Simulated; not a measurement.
**Be2Si (model cell, started as cuprite): phonon inputs changed**

Aim: a phonon run on Be2Si (model cell, started as cuprite) at the usual settings, then tests of other inputs against it.

Method: DFT PBEsol, scalar-relativistic, plane waves, PAW.

This is a report of a sequence of runs, with most program output left out.

The structure was built from a prototype and need not be the compound's stable phase.

**1. Starting point**

The structure is cubic, space group Pn-3m (No. 224). Conventional cell: a = 4.925 Å, b = 4.925 Å, c = 4.925 Å, α = 90.00°, β = 90.00°, γ = 90.00°. Nearest to Si lie 4 Be at 2.13 Å. Nearest to Be lie 2 Si at 2.13 Å. Farther neighbours are not listed.

**2. Modes at Γ**

The cell comes from relaxations at this level that are not shown. The zone centre comes first: it holds the modes that light can see, as far as symmetry allows. The response to a homogeneous field gives the Born charges and the dielectric tensor.

input.yaml

```yaml
crystal:
  lattice:
    - [4.9245737558, 0.0, 0.0]
    - [0.0, 4.9245737558, 0.0]
    - [0.0, 0.0, 4.9245737558]
  atoms:
    - { symbol: Si, position: [0.0, 0.0, 0.0] }
    - { symbol: Si, position: [0.5, 0.5, 0.5] }
    - { symbol: Be, position: [0.25, 0.25, 0.25] }
    - { symbol: Be, position: [0.75, 0.75, 0.25] }
    - { symbol: Be, position: [0.75, 0.25, 0.75] }
    - { symbol: Be, position: [0.25, 0.75, 0.75] }
kpoints:
  mp_grid: { grid: [6, 6, 6] }
hamiltonian:
  xc: pbesol
scf:
  occupations: { method: fixed }
output:
  eigenvalues: true
phonons:
  method: dfpt
  dielectric: true
  rigid_motions: translations
```

Run with:

```
$ dft run input.yaml --threads 8 --pin off --max-ram 14336MiB --backend cpu --events-out ev --progress --plain --runs-dir out
```

Elapsed: 8.6 s, on 8 threads of Arm Neoverse V2, shared host; peak memory 0.88 GiB; 58 s of CPU time.

Numbers from this step:

- gap on the k-mesh: 0.3206 eV
- volume per atom: 19.90 Å³
- sum-rule residual before enforcement: 2.99e-5 eV/Å²
- miss of the charge sum rule: 0.003232 e
- estimated error of the dielectric tensor: 0.05672
- estimated error of the Born charges: 0.01837 e
- point group: m-3m
- highest optical mode at the zone centre (no LO-TO term): 769.5 cm⁻¹
- lowest optical zone-centre mode: -91.47 cm⁻¹
- mean high-frequency dielectric constant: 11.62
- largest Born charge (third of the trace): -2.592 e
- top of the zone-centre spectrum with the field: 797.1 cm⁻¹

Without the LO-TO term. Patterns of degenerate modes are one choice out of their space. The modes at Γ (shares of kinetic energy by element, %) (negative means imaginary):

| mode | frequency (cm⁻¹) | symmetry | Si % | Be % |
| --- | --- | --- | --- | --- |
| 1 | -91.5 | T1u | 21 | 79 |
| 2 | -91.5 | T1u | 21 | 79 |
| 3 | -91.5 | T1u | 21 | 79 |
| 4 | -82.6 | T2u | 0 | 100 |
| 5 | -82.6 | T2u | 0 | 100 |
| 6 | -82.6 | T2u | 0 | 100 |
| 7 | 0.0 | acoustic | 61 | 39 |
| 8 | 0.0 | acoustic | 61 | 39 |
| 9 | 0.0 | acoustic | 61 | 39 |
| 10 | 289.0 | Eu | 0 | 100 |
| 11 | 289.0 | Eu | 0 | 100 |
| 12 | 318.4 | T2g | 100 | 0 |
| 13 | 318.4 | T2g | 100 | 0 |
| 14 | 318.4 | T2g | 100 | 0 |
| 15 | 734.4 | A2u | 0 | 100 |
| 16 | 769.5 | T1u | 18 | 82 |
| 17 | 769.5 | T1u | 18 | 82 |
| 18 | 769.5 | T1u | 18 | 82 |

Displacements in mode 3 (-91.5 cm⁻¹), the largest set to 1:
```
Si1  0.32 -0.34 -0.04
Si2  0.32 -0.34 -0.04
Be3 -1.00  0.89  0.04
Be4 -0.89  1.00  0.09
Be5 -0.12  0.17  0.92
Be6 -0.01  0.06 -0.79
```

Displacements in mode 4 (-82.6 cm⁻¹), the largest set to 1:
```
Si1  0.00  0.00  0.00
Si2  0.00  0.00  0.00
Be3 -1.00  0.40  0.60
Be4 -0.07 -0.53 -0.60
Be5  0.07 -0.40 -0.47
Be6  1.00  0.53  0.47
```

Before it was imposed, the acoustic sum rule was missed by 3.0e-5 eV/Å² and the charge sum rule by 0.0032 e. Small misses are needed for a sound result but don't prove that mesh and cutoff are converged. The lowest optical mode is imaginary, 91.5i cm⁻¹, so the energy falls along it.

The log warns of the k mesh: “the force constants stand on the 6×6×6 k-mesh, whose period is 10.34 times the interband length at k = (0.0000, 0.0000, 0.0000), direct gap 0.321 eV, under 14: take them and everything formed from them as unconverged”.

**3. The dispersion**

Stability and thermal properties need the whole zone. Linear response on a 2×2×2 q mesh gives force constants as far as a supercell of that size would, and the tensors from the zone-centre run are typed in so that the long-range dipole term is interpolated apart.

input.yaml, the sections that differ from step 2:

```yaml
phonons:
  method: dfpt
  qmesh: [2, 2, 2]
  temperatures: { t_max: 1000, t_step: 50 }
  qpath:
    path:
      - [[0.0, 0.0, 0.0], [0.0, 0.5, 0.0], [0.5, 0.5, 0.0], [0.0, 0.0, 0.0], [0.5, 0.5, 0.5], [0.0, 0.5, 0.0]]
      - [[0.5, 0.5, 0.5], [0.5, 0.5, 0.0]]
    npoints: 10
  non_analytic_term:
    high_frequency_dielectric_tensor: [[11.6237, 0.0, 0.0], [0.0, 11.6237, 0.0], [0.0, 0.0, 11.6237]]
    born_effective_charges:
      - { species: Si, tensor: [[-2.5916, 0.0, 0.0], [0.0, -2.5916, 0.0], [0.0, 0.0, -2.5916]] }
      - { species: Si, tensor: [[-2.5916, 0.0, 0.0], [0.0, -2.5916, 0.0], [0.0, 0.0, -2.5916]] }
      - { species: Be, tensor: [[1.2958, 0.5053, 0.5053], [0.5053, 1.2958, 0.5053], [0.5053, 0.5053, 1.2958]] }
      - { species: Be, tensor: [[1.2958, 0.5053, -0.5053], [0.5053, 1.2958, -0.5053], [-0.5053, -0.5053, 1.2958]] }
      - { species: Be, tensor: [[1.2958, -0.5053, 0.5053], [-0.5053, 1.2958, -0.5053], [0.5053, -0.5053, 1.2958]] }
      - { species: Be, tensor: [[1.2958, -0.5053, -0.5053], [-0.5053, 1.2958, 0.5053], [-0.5053, 0.5053, 1.2958]] }
    source: "zone-centre run at this cell"
# crystal, kpoints, hamiltonian, scf, output: as in step 2
```

Wall time 14 s (8 threads); peak memory 0.83 GiB.

Numbers from this step:

```yaml
sum_rule_residual_before_enforcement: 2.94e-5 eV/Å²
lowest_frequency_on_the_path: -105.8 cm⁻¹
highest_frequency_on_the_path_or_at_a_solved_wavevector: 797.1 cm⁻¹
lowest_mode_on_the_q_mesh_acoustic_modes_at_gamma_apart: -96.74 cm⁻¹
```

Frequencies (cm⁻¹) solved at each irreducible wavevector; negative means imaginary. Frequencies by wavevector, by row:

| q in reciprocal lattice units | star | mode 1 | mode 2 | mode 3 | mode 4 | mode 16 | mode 17 | mode 18 |
| --- | --- | --- | --- | --- | --- | --- | --- | --- |
| 0 0 0 | 1 | -91.5 | -91.5 | -91.5 | -82.6 | 769.5 | 769.5 | 769.5 |
| 0 0 -0.5 | 3 | -79.7 | -79.7 | -51.4 | -51.4 | 766.9 | 768.4 | 768.4 |
| 0 -0.5 -0.5 | 3 | -85.2 | -85.2 | -64.6 | -64.6 | 764.5 | 770.6 | 770.6 |
| -0.5 -0.5 -0.5 | 1 | -96.7 | -96.7 | -96.7 | -42.7 | 774.1 | 774.1 | 774.1 |

Symmetry leaves 4 wavevectors to solve. The lowest mode among them, the acoustic zeros apart, lies at q = (-0.5, -0.5, -0.5) and is imaginary, 96.7i cm⁻¹, so the energy falls along it. Between them the interpolated path dips to 106i cm⁻¹.

**4. Test: one atom moved**

The change under test: one atom moved. Away from rest the second derivatives are not those of a minimum. Against the base run the input also has no typed dielectric and Born tensors, no q mesh and a cap on SCF iterations.

input.yaml

```yaml
crystal:
  lattice:
    - [4.9245737558, 0.0, 0.0]
    - [0.0, 4.9245737558, 0.0]
    - [0.0, 0.0, 4.9245737558]
  atoms:
    - { symbol: Si, position: [0.0162450608, 0.0, 0.0] }
    - { symbol: Si, position: [0.5, 0.5, 0.5] }
    - { symbol: Be, position: [0.25, 0.25, 0.25] }
    - { symbol: Be, position: [0.75, 0.75, 0.25] }
    - { symbol: Be, position: [0.75, 0.25, 0.75] }
    - { symbol: Be, position: [0.25, 0.75, 0.75] }
kpoints:
  mp_grid: { grid: [6, 6, 6] }
hamiltonian:
  xc: pbesol
scf:
  occupations: { method: fixed }
  max_iter: 90
output:
  eigenvalues: true
phonons:
  method: dfpt
```

Wall time 14 s (8 threads); peak memory 1.1 GiB; 99 s of CPU time.

The run finished. A setting was moved off its sound value on purpose, so it serves as a test and not as the result.

The fault put into the input: an atom off its rest position.

**5. Test: shifted k mesh**

The change under test: shifted k mesh. A shifted mesh samples other points and can lower the symmetry. Against the base run the input also has its own field response in place of the typed tensors.

input.yaml

```yaml
crystal:
  lattice:
    - [4.9245737558, 0.0, 0.0]
    - [0.0, 4.9245737558, 0.0]
    - [0.0, 0.0, 4.9245737558]
  atoms:
    - { symbol: Si, position: [0.0, 0.0, 0.0] }
    - { symbol: Si, position: [0.5, 0.5, 0.5] }
    - { symbol: Be, position: [0.25, 0.25, 0.25] }
    - { symbol: Be, position: [0.75, 0.75, 0.25] }
    - { symbol: Be, position: [0.75, 0.25, 0.75] }
    - { symbol: Be, position: [0.25, 0.75, 0.75] }
kpoints:
  mp_grid: { grid: [6, 6, 6], shift: [0.5, 0.5, 0.5] }
hamiltonian:
  xc: pbesol
scf:
  occupations: { method: fixed }
output:
  eigenvalues: true
phonons:
  method: dfpt
  dielectric: true
  rigid_motions: translations
  qmesh: [2, 2, 2]
  temperatures: { t_max: 1000, t_step: 50 }
  qpath:
    path:
      - [[0.0, 0.0, 0.0], [0.0, 0.5, 0.0], [0.5, 0.5, 0.0], [0.0, 0.0, 0.0], [0.5, 0.5, 0.5], [0.0, 0.5, 0.0]]
      - [[0.5, 0.5, 0.5], [0.5, 0.5, 0.0]]
    npoints: 10
```

Wall time 17 s (8 threads); peak memory 0.87 GiB; 2 min of CPU time.

This step gave:

* gap on the k-mesh: 0.7875 eV
* sum-rule residual before enforcement: 3.72e-5 eV/Å²
* miss of the charge sum rule: 0.001989 e
* estimated error of the dielectric tensor: 0.05625
* estimated error of the Born charges: 0.01820 e
* lowest frequency on the path: -105.9 cm⁻¹
* lowest optical zone-centre mode: -91.95 cm⁻¹
* lowest mode on the q mesh (acoustic modes at Γ apart): -96.28 cm⁻¹

Frequencies (cm⁻¹) solved at each irreducible wavevector; negative means imaginary. Frequencies by wavevector, by row:

| q in reciprocal lattice units | star | mode 1 | mode 2 | mode 3 | mode 4 | mode 16 | mode 17 | mode 18 |
| --- | --- | --- | --- | --- | --- | --- | --- | --- |
| 0 0 0 | 1 | -92 | -92 | -92 | -82.4 | 769.5 | 769.5 | 769.5 |
| 0 0 -0.5 | 3 | -80 | -80 | -51.3 | -51.3 | 766.8 | 768.5 | 768.5 |
| 0 -0.5 -0.5 | 3 | -85.4 | -85.4 | -62.8 | -62.8 | 764.2 | 770.8 | 770.8 |
| -0.5 -0.5 -0.5 | 1 | -96.3 | -96.3 | -96.3 | -42.7 | 774.1 | 774.1 | 774.1 |

Without the LO-TO term. Patterns of degenerate modes are one choice out of their space. Modes at Γ, with each element's share of the kinetic energy (negative means imaginary):

| mode | frequency (cm⁻¹) | symmetry | Si % | Be % |
| --- | --- | --- | --- | --- |
| 1 | -92.0 | T1u | 21 | 79 |
| 2 | -92.0 | T1u | 21 | 79 |
| 3 | -92.0 | T1u | 21 | 79 |
| 4 | -82.4 | T2u | 0 | 100 |
| 5 | -82.4 | T2u | 0 | 100 |
| 6 | -82.4 | T2u | 0 | 100 |
| 7 | 0.0 | acoustic | 61 | 39 |
| 8 | 0.0 | acoustic | 61 | 39 |
| 9 | 0.0 | acoustic | 61 | 39 |
| 10 | 288.9 | Eu | 0 | 100 |
| 11 | 288.9 | Eu | 0 | 100 |
| 12 | 320.8 | T2g | 100 | 0 |
| 13 | 320.8 | T2g | 100 | 0 |
| 14 | 320.8 | T2g | 100 | 0 |
| 15 | 733.4 | A2u | 0 | 100 |
| 16 | 769.5 | T1u | 18 | 82 |
| 17 | 769.5 | T1u | 18 | 82 |
| 18 | 769.5 | T1u | 18 | 82 |

With shifted k mesh the modes on the same q mesh, paired by rank, move by up to 5.7 cm⁻¹.

**6. Outcome**

| Quantity | Value |
| --- | --- |
| highest optical mode at the zone centre (no LO-TO term), base | 769 cm⁻¹ |
| lowest optical zone-centre mode, base | -91.5 cm⁻¹ |
| highest optical mode at the zone centre (no LO-TO term), shifted k mesh | 769 cm⁻¹ |
| lowest optical zone-centre mode, shifted k mesh | -92.0 cm⁻¹ |

In words: With one atom moved the lowest optical mode at Γ goes from -91.5 to -126.9 cm⁻¹ and the highest from 769.5 to 808.4 cm⁻¹, and the result is not to be trusted. With shifted k mesh the modes on the same q mesh, paired by rank, move by up to 5.7 cm⁻¹. The base run itself has imaginary modes: it ran to its end, but the structure is not a minimum. With the field response the log warns that the k mesh is coarse for the force constants too, so the frequencies may not be converged. The program warns that the interpolation holds no quadrupole term, so branches close to Γ can be off in this crystal. The starting cell was built on a prototype and not taken from a measurement, so the phase need not exist. These are harmonic frequencies at zero temperature: anharmonic shifts, linewidths and thermal expansion are left out.

[Logs are printed without paths, hosts, clocks, repeated set-up lines and the standing remarks that a program may print on its own settings, such as how far it seeks lower states.]

[Hosts, paths, dates, database ids (printed as entryN), source tags and the programs' standing remarks are cut or masked in the printed files.]
